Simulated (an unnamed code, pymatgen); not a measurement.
**Mg₂ScGeP: how the pattern answers P on site 3 exchanged with Ge on site 1**

```cif
data_sample
_cell_length_a 4.04029
_cell_length_b 4.04029
_cell_length_c 11.81261
_cell_angle_alpha 90.0000
_cell_angle_beta 90.0000
_cell_angle_gamma 90.0000
_space_group_name_H-M_alt 'I4mm'
_space_group_IT_number 107
loop_
_space_group_symop_operation_xyz
  'x,y,z'
  '-y,x,z'
  '-x,-y,z'
  'y,-x,z'
  '-x,y,z'
  'y,x,z'
  'x,-y,z'
  '-y,-x,z'
  'x+1/2,y+1/2,z+1/2'
  '-y+1/2,x+1/2,z+1/2'
  '-x+1/2,-y+1/2,z+1/2'
  'y+1/2,-x+1/2,z+1/2'
  '-x+1/2,y+1/2,z+1/2'
  'y+1/2,x+1/2,z+1/2'
  'x+1/2,-y+1/2,z+1/2'
  '-y+1/2,-x+1/2,z+1/2'
loop_
_atom_site_label
_atom_site_type_symbol
_atom_site_fract_x
_atom_site_fract_y
_atom_site_fract_z
_atom_site_occupancy
  Ge1 Ge 0.000000 0.000000 0.40031 1
  Sc1 Sc 0.500000 0.500000 0.49618 1
  P1 P 0.500000 0.500000 0.10699 1
  Mg1 Mg 0.500000 0.000000 0.24831 1
```

The structure is made up (other elements in a known structure type) and was relaxed with DFT (PBE) in that symmetry; it need not be stable.

Calculated pattern (pymatgen): kinematic powder X-ray diffraction, neutral independent atoms without anomalous dispersion, Lorentz-polarisation factor of an unpolarised beam without monochromator, no thermal factor.

Radiation: Mo Kα1 X-rays, λ = 0.7093 Å; lines of intensity 0.1 or more. Sites are counted in the order of the table. The series: P on site 3 exchanged with Ge on site 1. At x = 0.25 the mixed sites hold 0.75 Ge, 0.25 P (multiplicity 2); 0.75 P, 0.25 Ge (multiplicity 2), and the other members scale with x.

Line positions don't change along the series; relative intensities do.

```
2θ (°)  hkl  x = 0   0.02   0.05   0.25
  6.88  002   22.1   21.0   19.4   10.6
 10.65  101   32.2   31.8   31.2   28.2
 13.79  004    2.9    2.8    2.7    1.6
 14.26  110   36.2   36.6   37.1   40.1
 14.45  103   58.0   57.7   57.4   56.2
 15.85  112  100.0  100.0  100.0  100.0
 19.89  114   30.6   30.8   31.0   32.4
 20.03  105   64.2   64.8   65.7   70.8
 20.22  200   57.2   57.8   58.6   63.3
 20.76  006    5.4    5.4    5.4    5.5
 21.39  202    5.9    5.6    5.1    2.5
 22.91  211    9.4    9.2    9.0    8.0
 24.56  204    2.5    2.4    2.2    1.3
 24.94  213   24.6   24.4   24.2   23.3
```

Among lines that reach an intensity of 2 and stay in both lists, at x = 0.25 200 rises most in proportion (57.2 to 63.3) and 202 falls most (5.9 to 2.5). Each list is scaled to its own strongest line, so a change of that line moves all others; ratios of lines are what counts.

The contrast between P and Ge is 17 electrons for X-rays and 3.06 fm for neutrons (5.13 and 8.185 fm).

Q: Read x from I(200) = 59.37, I(202) = 4.68.

The ratio I(200)/I(202) runs 9.633 at 0, 10.279 at 0.02, 11.397 at 0.05, 25.103 at 0.25. The sample's 12.686 interpolates to 0.077 on a logarithmic scale of the ratio; the value used was 0.08.

The same ends with neutrons of λ = 1.594 Å (no thermal factor), 2θ from 0° to 75°, the lines of either list (24 at most); a dash means under 0.1:

```
2θ (°)  hkl  x = 0   0.25
 15.51  002    6.5    5.2
 24.07  101    1.3    0.9
 31.31  004    7.0    6.8
 32.40  110   18.5   18.8
 32.84  103   47.9   48.5
 36.11  112  100.0  100.0
 45.68  114    9.5    9.4
 46.01  105   57.6   58.4
 46.47  200   58.0   59.0
 47.76  006    1.5    1.5
 49.29  202    3.0    2.4
 53.00  211    0.6    0.4
 57.11  204    9.8    9.5
 58.07  213   35.7   36.1
 58.90  116   10.2   10.9
 61.57  107   13.4   12.6
 65.33  008   10.3   10.6
 67.46  215   63.1   64.1
 67.83  220   32.1   32.6
 68.84  206    3.4    3.4
 70.06  222    1.7    1.4
 73.11  301    0.2    0.1
 74.83  118    2.3    2.3
```

Wall times in the study that this comes from, which may hold more runs than are used here (Mg2ScGeP), all on 4 threads of Arm Neoverse V1, shared host:

| program | run | level | atoms | k-mesh | cutoff | runs | wall time |
| --- | --- | --- | --- | --- | --- | --- | --- |
| pymatgen | X-ray powder pattern | – | – | – | – | 5 | 1.5 to 1.6 s each |
| pymatgen | neutron powder pattern | – | – | – | – | 2 | 1.5 to 1.6 s each |
| unnamed code | cell relaxation | PBE | 5 | 9×9×9 | 420 eV | 1 | 55 s |

[Logs are printed without paths, hosts, clocks, repeated set-up lines and the standing remarks that a program may print on its own settings, such as how far it seeks lower states.]

[A formula made up here can match a known compound.]
